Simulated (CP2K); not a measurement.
Morpholine has these distinct C atoms: C1 (bonded to C, N and 2 H) and C2 (bonded to C, O and 2 H).

```xyz
15

C     1.1945   -0.5501   -0.3395
C     0.0567   -1.4830    0.0606
O    -1.2215   -0.9356   -0.3065
C    -1.4083    0.3446    0.3212
C    -0.3050    1.3215   -0.0714
N     0.9914    0.7490    0.3149
H     1.2130   -0.4746   -1.4470
H     2.1541   -0.9749   -0.0098
H     0.0850   -1.6566    1.1529
H     0.1352   -2.4473   -0.4582
H    -1.4197    0.2199    1.4204
H    -2.3914    0.7049   -0.0093
H    -0.4519    2.2750    0.4572
H    -0.3804    1.5170   -1.1617
H     1.7484    1.3899    0.0763
```

Their partial C K spectra (CP2K XAS_TDP, all-electron GAPW, PBEh(45%), aug-cc-pVDZ, TDA, GW2X-corrected core level, no relativity) are given in random order, each times the number of alike atoms.

Gaussian full width 0.5 eV, oscillator strength per eV, alike atoms added, rows of zeros left out:

| E (eV) | curve 1 | curve 2 |
| --- | --- | --- |
| 290.00 | 0.007 | 0.000 |
| 290.25 | 0.034 | 0.000 |
| 290.50 | 0.046 | 0.000 |
| 290.75 | 0.040 | 0.009 |
| 291.00 | 0.074 | 0.054 |
| 291.25 | 0.063 | 0.085 |
| 291.50 | 0.026 | 0.086 |
| 291.75 | 0.016 | 0.134 |
| 292.00 | 0.027 | 0.092 |
| 292.25 | 0.038 | 0.031 |
| 292.50 | 0.039 | 0.017 |
| 292.75 | 0.044 | 0.025 |
| 293.00 | 0.055 | 0.027 |
| 293.25 | 0.071 | 0.025 |
| 293.50 | 0.079 | 0.034 |
| 293.75 | 0.078 | 0.067 |
| 294.00 | 0.051 | 0.079 |
| 294.25 | 0.045 | 0.064 |
| 294.50 | 0.062 | 0.068 |
| 294.75 | 0.070 | 0.071 |
| 295.00 | 0.062 | 0.062 |
| 295.25 | 0.036 | 0.048 |
| 295.50 | 0.030 | 0.025 |
| 295.75 | 0.032 | 0.016 |
| 296.00 | 0.029 | 0.026 |

Which curve belongs to which atom?

Curve 1: C1 (bonded to C, N and 2 H), leading line at 290.42 eV (f = 0.013 an atom), ionisation energy 292.55 eV, term value 2.13 eV. Curve 2: C2 (bonded to C, O and 2 H), leading line at 291.20 eV (f = 0.022 an atom), ionisation energy 293.17 eV, term value 1.97 eV. The leading line of an atom is its first one with 35 % of the strongest within 2.5 eV of its lowest line over the strength cut. A line lies at the core ionisation energy, which rises as an atom loses charge to its neighbours or to a π system, less the term value, which is large for a low π* or σ* orbital with weight on that atom.

Run time: 37 s on 2 threads of Arm Neoverse V2, shared host (CP2K, core-level spectrum, PBEh(45%), all-electron, C4H9NO, 15 atoms, basis aug-cc-pVDZ).

[Banner, clock and machine lines of the logs are left out without a mark of their own.]

[Logs are printed without paths, hosts, clocks, repeated set-up lines and the standing remarks that a program may print on its own settings, such as how far it seeks lower states.]

[Hosts, paths, dates, database ids (printed as entryN), source tags and the programs' standing remarks are cut or masked in the printed files.]
